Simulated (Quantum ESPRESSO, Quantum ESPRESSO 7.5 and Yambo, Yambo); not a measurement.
# A GW chain in Yambo: ZrSeS (2H monolayer (Janus))

How does a plane-wave GW calculation on ZrSeS (2H monolayer (Janus)) run from the first input to the gap?

Calculated with Quantum ESPRESSO 7.5 and Yambo 5.3.0; PBE and many-body steps on it, plane waves.

## Step 1: The structure

The cell holds 3 atoms: 1 Zr, 1 S and 1 Se. Its edges and angles: a = 3.640 Å, b = 3.640 Å, c = 16.000 Å, α = 90.0°, β = 90.0°, γ = 120.0°. Vacuum lies along c.

The structure was relaxed with PBE. The runs that relaxed it are not among those shown.

## Step 2: Ground state

This step: Quantum ESPRESSO 7.5; DFT, PBE, plane waves, norm-conserving pseudopotentials.

The ground-state density comes first.

Contents of pw.in:

```
&control
  calculation = 'scf'
  prefix = 'x'
  outdir = 'o'
  pseudo_dir = 'pseudo'
/
&system
  ibrav = 0
  nat = 3
  ntyp = 3
  ecutwfc = 104.0
  nbnd = 26
  force_symmorphic = .true.
/
&electrons
  conv_thr = 1e-10
  electron_maxstep = 80
  mixing_beta = 0.5
/
ATOMIC_SPECIES
  Zr 91.224 Zr.upf
  S 32.06 S.upf
  Se 78.971 Se.upf
CELL_PARAMETERS angstrom
  3.6404421452 0.0000000002 0.0000000000
  -1.8202210728 3.1527153787 0.0000000000
  0.0000000000 0.0000000000 16.0000000000
ATOMIC_POSITIONS crystal
  Zr 0.3333333333 0.6666666667 0.5052584929
  S 0.6666666667 0.3333333333 0.5990796922
  Se 0.6666666667 0.3333333333 0.3956618148
K_POINTS automatic
  9 9 1 0 0 0
```

On the command line:

```
> OMP_NUM_THREADS=1 mpirun -n 4 pw.x -nk 4 -in pw.in > pw.out
```

Log:

```text
Program PWSCF v.7.5 starts

     This program is part of the open-source Quantum ESPRESSO suite
     for quantum simulation of materials; please cite
         "P. Giannozzi et al., J. Phys.:Condens. Matter 21 395502 (2009);
         "P. Giannozzi et al., J. Phys.:Condens. Matter 29 465901 (2017);
         "P. Giannozzi et al., J. Chem. Phys. 152 154105 (2020);
     in publications or presentations arising from this work. More details at
     Message from routine setup:
     using ibrav=0 with symmetry is DISCOURAGED, use correct ibrav instead

     G-vector sticks info

     bravais-lattice index     =            0
     lattice parameter (alat)  =       6.8794  a.u.
     unit-cell volume          =    1239.2402 (a.u.)^3
     number of atoms/cell      =            3
     number of atomic types    =            3
     number of electrons       =        42.00
     number of Kohn-Sham states=           26
     kinetic-energy cutoff     =     104.0000  Ry
     charge density cutoff     =     416.0000  Ry
     scf convergence threshold =      1.0E-10
     mixing beta               =       0.5000
     number of iterations used =            8  plain     mixing
     Exchange-correlation= PBE
                           (   1   4   3   4   0   0   0)

     celldm(1)=   6.879439  celldm(2)=   0.000000  celldm(3)=   0.000000
     celldm(4)=   0.000000  celldm(5)=   0.000000  celldm(6)=   0.000000

     crystal axes: (cart. coord. in units of alat)
               a(1) = (   1.000000   0.000000   0.000000 )
               a(2) = (  -0.500000   0.866025   0.000000 )
               a(3) = (   0.000000   0.000000   4.395071 )

     reciprocal axes: (cart. coord. in units 2 pi/alat)
               b(1) = (  1.000000  0.577350 -0.000000 )
               b(2) = ( -0.000000  1.154701  0.000000 )
               b(3) = (  0.000000 -0.000000  0.227528 )
     Pseudo is Norm-conserving + core correction, Zval = 12.0
     Generated using ONCVPSP code by D. R. Hamann
     Using radial grid of 1622 points,  6 beta functions with:
     Pseudo is Norm-conserving + core correction, Zval =  6.0
     Generated using ONCVPSP code by D. R. Hamann
     Using radial grid of 1146 points,  6 beta functions with:
     Pseudo is Norm-conserving + core correction, Zval = 24.0
     Generated using ONCVPSP code by D. R. Hamann
     Using radial grid of 1214 points,  6 beta functions with:
     Zr               12.00    91.22400     Zr( 1.00)
     S                 6.00    32.06000     S ( 1.00)
     Se               24.00    78.97100     Se( 1.00)

      6 Sym. Ops. (no inversion) found

   Cartesian axes

     site n.     atom                  positions (alat units)
         1        Zr     tau(   1) = (  -0.0000000   0.5773503   2.2206467  )
         2        S      tau(   2) = (   0.5000000   0.2886751   2.6329975  )
         3        Se     tau(   3) = (   0.5000000   0.2886751   1.7389616  )

     number of k points=    12
                       cart. coord. in units 2pi/alat
        k(    1) = (   0.0000000   0.0000000   0.0000000), wk =   0.0246914
        k(    2) = (  -0.0000000   0.1283001   0.0000000), wk =   0.1481481
        k(    3) = (  -0.0000000   0.2566001   0.0000000), wk =   0.1481481
        k(    4) = (  -0.0000000   0.3849002   0.0000000), wk =   0.1481481
        k(    5) = (  -0.0000000   0.5132002   0.0000000), wk =   0.1481481
        k(    6) = (   0.1111111   0.1924501   0.0000000), wk =   0.1481481
        k(    7) = (   0.1111111   0.3207501   0.0000000), wk =   0.2962963
        k(    8) = (   0.1111111   0.4490502   0.0000000), wk =   0.2962963
        k(    9) = (   0.1111111   0.5773503   0.0000000), wk =   0.1481481
        k(   10) = (   0.2222222   0.3849002   0.0000000), wk =   0.1481481
        k(   11) = (   0.2222222   0.5132002   0.0000000), wk =   0.2962963
        k(   12) = (   0.3333333   0.5773503   0.0000000), wk =   0.0493827

     Dense  grid:   177797 G-vectors     FFT dimensions: (  45,  45, 200)

     Initial potential from superposition of free atoms

     starting charge      41.9975, renormalised to      42.0000
     Starting wfcs are   27 randomized atomic wfcs

     per-process dynamical memory:   130.1 Mb

     Self-consistent Calculation

     iteration #  1     ecut=   104.00 Ry     beta= 0.50

     Threshold (ethr) on eigenvalues was too large:
     Diagonalizing with lowered threshold

     total energy              =    -800.08115339 Ry
     estimated scf accuracy    <       0.17174929 Ry

     iteration #  2     ecut=   104.00 Ry     beta= 0.50

     total energy              =    -800.08628383 Ry
     estimated scf accuracy    <       0.15777027 Ry

     iteration #  3     ecut=   104.00 Ry     beta= 0.50

     total energy              =    -800.12224003 Ry
     estimated scf accuracy    <       0.03691587 Ry

     iteration #  4     ecut=   104.00 Ry     beta= 0.50

     total energy              =    -800.12536882 Ry
     estimated scf accuracy    <       0.00314744 Ry

     iteration #  5     ecut=   104.00 Ry     beta= 0.50

     total energy              =    -800.12545489 Ry
     estimated scf accuracy    <       0.00704733 Ry

     iteration #  6     ecut=   104.00 Ry     beta= 0.50

     total energy              =    -800.12627013 Ry
     estimated scf accuracy    <       0.00027187 Ry

     iteration #  7     ecut=   104.00 Ry     beta= 0.50

     total energy              =    -800.12630782 Ry
     estimated scf accuracy    <       0.00000307 Ry

     iteration #  8     ecut=   104.00 Ry     beta= 0.50

     total energy              =    -800.12630883 Ry
     estimated scf accuracy    <       0.00000123 Ry

     iteration #  9     ecut=   104.00 Ry     beta= 0.50

     total energy              =    -800.12630891 Ry
     estimated scf accuracy    <       0.00000012 Ry

     iteration # 10     ecut=   104.00 Ry     beta= 0.50

     total energy              =    -800.12630893 Ry
     estimated scf accuracy    <       0.00000002 Ry

     iteration # 11     ecut=   104.00 Ry     beta= 0.50

     total energy              =    -800.12630894 Ry
     estimated scf accuracy    <          1.1E-09 Ry

     iteration # 12     ecut=   104.00 Ry     beta= 0.50

     End of self-consistent calculation

          k = 0.0000 0.0000 0.0000 ( 22263 PWs)   bands (ev):

  -207.1798-146.6748-146.6748-146.6303 -49.4641 -46.8609 -46.8609 -46.8220
   -46.8220 -46.8076 -27.4633 -27.4113 -27.4113 -13.1679 -12.1272  -4.5529
    -2.5016  -2.5016  -1.1787  -0.9706  -0.9706   1.4836   2.8413   2.8413
     3.0297   3.0297

          k =-0.0000 0.1283 0.0000 ( 22207 PWs)   bands (ev):

  -207.1798-146.6748-146.6748-146.6303 -49.4618 -46.8609 -46.8608 -46.8221
   -46.8220 -46.8075 -27.4566 -27.4425 -27.4182 -13.0604 -12.0980  -4.4054
    -2.8420  -2.4514  -1.5873  -1.1143  -0.8826   1.2272   2.6784   2.8927
     2.9957   3.1656

          k =-0.0000 0.2566 0.0000 ( 22159 PWs)   bands (ev):

  -207.1798-146.6748-146.6748-146.6303 -49.4560 -46.8608 -46.8604 -46.8221
   -46.8219 -46.8073 -27.5222 -27.4380 -27.4356 -12.7800 -12.0191  -4.0806
    -3.4593  -2.4175  -2.3525  -1.2983  -0.9626   0.6005   2.7247   2.7703
     3.2022   3.7386

          k =-0.0000 0.3849 0.0000 ( 22170 PWs)   bands (ev):

     [... further k-points ...]

     highest occupied, lowest unoccupied level (ev):    -0.7966    0.1311

!    total energy              =    -800.12630894 Ry
     estimated scf accuracy    <          6.0E-11 Ry

     The total energy is the sum of the following terms:
     one-electron contribution =   -2080.54299458 Ry
     hartree contribution      =    1007.89358998 Ry
     xc contribution           =     -84.06583887 Ry
     ewald contribution        =     356.58893454 Ry

     convergence has been achieved in  12 iterations

     XML data file, charge density, pseudopotentials, collected wavefunctions

=------------------------------------------------------------------------------=
   JOB DONE.
=------------------------------------------------------------------------------=
```

Elapsed: 30 s, on 4 MPI ranks of Arm Neoverse V2, shared host; peak memory 0.84 GiB.

Numbers from this step:

```yaml
total_energy: -10886.2730 eV
gap: 0.9277 eV
k_of_the_valence_top: 0.1111, 0.1111, 0
k_of_the_conduction_bottom: 0, 0.4444, 0
least_direct_gap: 1.202 eV
```

The gap is indirect, with the least direct gap 0.27 eV higher.

## Step 3: Bands along the symmetry lines

Levels along a band path, at the cheap level, show where the edges lie and whether the meshes to come will hold them.

Contents of pw.in:

```
&control
  calculation = 'bands'
  prefix = 'x'
  outdir = 'o'
  pseudo_dir = 'pseudo'
/
&system
  ibrav = 0
  nat = 3
  ntyp = 3
  ecutwfc = 104.0
  nbnd = 27
  force_symmorphic = .true.
/
&electrons
  conv_thr = 1e-9
  electron_maxstep = 80
  diago_full_acc = .true.
  diago_thr_init = 5e-6
/
ATOMIC_SPECIES
  Zr 91.224 Zr.upf
  S 32.06 S.upf
  Se 78.971 Se.upf
CELL_PARAMETERS angstrom
  3.6404421452 0.0000000002 0.0000000000
  -1.8202210728 3.1527153787 0.0000000000
  0.0000000000 0.0000000000 16.0000000000
ATOMIC_POSITIONS crystal
  Zr 0.3333333333 0.6666666667 0.5052584929
  S 0.6666666667 0.3333333333 0.5990796922
  Se 0.6666666667 0.3333333333 0.3956618148
K_POINTS crystal
  25
  0.00000000 0.00000000 0.00000000 1
  0.06250000 0.00000000 0.00000000 1
  0.12500000 0.00000000 0.00000000 1
  0.18750000 0.00000000 0.00000000 1
  0.25000000 0.00000000 0.00000000 1
  0.31250000 0.00000000 0.00000000 1
  0.37500000 0.00000000 0.00000000 1
  0.43750000 0.00000000 0.00000000 1
  0.50000000 0.00000000 0.00000000 1
  0.47916667 0.04166667 0.00000000 1
  0.45833333 0.08333333 0.00000000 1
  0.43750000 0.12500000 0.00000000 1
  0.41666666 0.16666666 0.00000000 1
  0.39583333 0.20833333 0.00000000 1
  0.37500000 0.25000000 0.00000000 1
  0.35416666 0.29166666 0.00000000 1
  0.33333333 0.33333333 0.00000000 1
  0.29166666 0.29166666 0.00000000 1
  0.25000000 0.25000000 0.00000000 1
  0.20833333 0.20833333 0.00000000 1
  0.16666666 0.16666666 0.00000000 1
  0.12500000 0.12500000 0.00000000 1
  0.08333333 0.08333333 0.00000000 1
  0.04166667 0.04166667 0.00000000 1
  0.00000000 0.00000000 0.00000000 1
```

Log:

```text
[banner, memory and clock lines left out]
Program PWSCF v.7.5 starts

     Atomic positions and unit cell read from directory:
     o/x.save/

     Message from routine setup:
     using ibrav=0 with symmetry is DISCOURAGED, use correct ibrav instead

     G-vector sticks info

     bravais-lattice index     =            0
     lattice parameter (alat)  =       6.8794  a.u.
     unit-cell volume          =    1239.2402 (a.u.)^3
     number of atoms/cell      =            3
     number of atomic types    =            3
     number of electrons       =        42.00
     number of Kohn-Sham states=           27
     kinetic-energy cutoff     =     104.0000  Ry
     charge density cutoff     =     416.0000  Ry
     Exchange-correlation= PBE
                           (   1   4   3   4   0   0   0)

     celldm(1)=   6.879439  celldm(2)=   0.000000  celldm(3)=   0.000000
     celldm(4)=   0.000000  celldm(5)=   0.000000  celldm(6)=   0.000000

     crystal axes: (cart. coord. in units of alat)
               a(1) = (   1.000000   0.000000   0.000000 )
               a(2) = (  -0.500000   0.866025   0.000000 )
               a(3) = (   0.000000   0.000000   4.395071 )

     reciprocal axes: (cart. coord. in units 2 pi/alat)
               b(1) = (  1.000000  0.577350 -0.000000 )
               b(2) = ( -0.000000  1.154701  0.000000 )
               b(3) = (  0.000000 -0.000000  0.227528 )
     Pseudo is Norm-conserving + core correction, Zval = 12.0
     Generated using ONCVPSP code by D. R. Hamann
     Using radial grid of 1622 points,  6 beta functions with:
     Pseudo is Norm-conserving + core correction, Zval =  6.0
     Generated using ONCVPSP code by D. R. Hamann
     Using radial grid of 1146 points,  6 beta functions with:
     Pseudo is Norm-conserving + core correction, Zval = 24.0
     Generated using ONCVPSP code by D. R. Hamann
     Using radial grid of 1214 points,  6 beta functions with:
     Zr               12.00    91.22400     Zr( 1.00)
     S                 6.00    32.06000     S ( 1.00)
     Se               24.00    78.97100     Se( 1.00)

      6 Sym. Ops. (no inversion) found

   Cartesian axes

     site n.     atom                  positions (alat units)
         1        Zr     tau(   1) = (  -0.0000000   0.5773503   2.2206467  )
         2        S      tau(   2) = (   0.5000000   0.2886751   2.6329975  )
         3        Se     tau(   3) = (   0.5000000   0.2886751   1.7389616  )

     number of k points=    25
                       cart. coord. in units 2pi/alat
        k(    1) = (   0.0000000   0.0000000   0.0000000), wk =   0.0800000
        k(    2) = (   0.0625000   0.0360844   0.0000000), wk =   0.0800000
        k(    3) = (   0.1250000   0.0721688   0.0000000), wk =   0.0800000
[...]
[... 13 further rows ...]
        k(   24) = (   0.0416667   0.0721688   0.0000000), wk =   0.0800000
        k(   25) = (   0.0000000   0.0000000   0.0000000), wk =   0.0800000

     Dense  grid:   177797 G-vectors     FFT dimensions: (  45,  45, 200)

     The potential is recalculated from file :
     o/x.save/charge-density

     Starting wfcs are   27 randomized atomic wfcs

     Band Structure Calculation

     End of band structure calculation

          k = 0.0000 0.0000 0.0000 ( 22263 PWs)   bands (ev):

  -207.1799-146.6748-146.6748-146.6304 -49.4642 -46.8609 -46.8609 -46.8221
   -46.8221 -46.8076 -27.4633 -27.4114 -27.4114 -13.1680 -12.1273  -4.5529
    -2.5017  -2.5017  -1.1787  -0.9707  -0.9707   1.4836   2.8412   2.8412
     3.0296   3.0296   3.8149

          k = 0.0625 0.0361 0.0000 ( 22201 PWs)   bands (ev):

  -207.1799-146.6748-146.6748-146.6304 -49.4634 -46.8609 -46.8609 -46.8221
   -46.8221 -46.8076 -27.4611 -27.4217 -27.4136 -13.1332 -12.1179  -4.5048
[...]
3.0016   3.0349   4.0435

          k = 0.1250 0.0722 0.0000 ( 22173 PWs)   bands (ev):

  -207.1799-146.6748-146.6748-146.6304 -49.4613 -46.8609 -46.8608 -46.8221
[...]
3.0038   3.2261   4.5872

[...]
k = 0.0417 0.0722 0.0000 ( 22191 PWs)   bands (ev):

  -207.1799-146.6748-146.6748-146.6304 -49.4632 -46.8609 -46.8609 -46.8221
[...]
2.9931   3.0512   4.1134

          k = 0.0000 0.0000 0.0000 ( 22263 PWs)   bands (ev):

  -207.1799-146.6748-146.6748-146.6304 -49.4642 -46.8609 -46.8609 -46.8221
   -46.8221 -46.8076 -27.4633 -27.4114 -27.4114 -13.1680 -12.1273  -4.5529
    -2.5017  -2.5017  -1.1787  -0.9707  -0.9707   1.4836   2.8412   2.8412
     3.0296   3.0296   3.8148

     XML data file, pseudopotentials, collected wavefunctions
```

It took 16 s on 4 MPI ranks; peak memory 0.65 GiB; 66 s of CPU time.

This step gave:

- gap: 0.8973 eV
- k of the valence top: 0.125, 0.125, 0
- k of the conduction bottom: 0.375, 0, 0
- least direct gap: 1.180 eV

The gap is 0.897 eV, −0.030 eV from the run before at this level.

The electronic bands at the labelled points (eV, zero at the top of the highest filled band):

| point | band 18 | band 19 | band 20 | band 21 | band 22 | band 23 | band 24 | band 25 |
| --- | --- | --- | --- | --- | --- | --- | --- | --- |
| Γ | -1.70 | -0.38 | -0.17 | -0.17 | 2.28 | 3.64 | 3.64 | 3.83 |
| halfway | -1.76 | -1.64 | -0.51 | -0.20 | 1.25 | 3.55 | 3.58 | 4.09 |
| M | -2.51 | -1.91 | -0.38 | -0.35 | 0.95 | 3.76 | 4.04 | 4.61 |
| halfway | -2.47 | -1.81 | -1.18 | -0.42 | 1.20 | 3.43 | 4.33 | 4.88 |
| K | -2.42 | -2.36 | -1.48 | -0.56 | 1.51 | 2.90 | 4.78 | 4.82 |
| halfway | -2.09 | -1.66 | -0.85 | -0.06 | 1.12 | 3.41 | 3.74 | 4.08 |
| Γ | -1.70 | -0.38 | -0.17 | -0.17 | 2.28 | 3.64 | 3.64 | 3.83 |

[end of part 1 of 3]

[Paths, hosts, dates, memory and timing lines, banners, echoed tables and standing remarks are left out of the program output.]

[Logs are printed without paths, hosts, clocks, repeated set-up lines and the standing remarks that a program may print on its own settings, such as how far it seeks lower states.]

[Runs of the session that timed out or met a known fault of the program may be left out.]

[Hosts, paths, dates, database ids (printed as entryN), source tags and the programs' standing remarks are cut or masked in the printed files.]
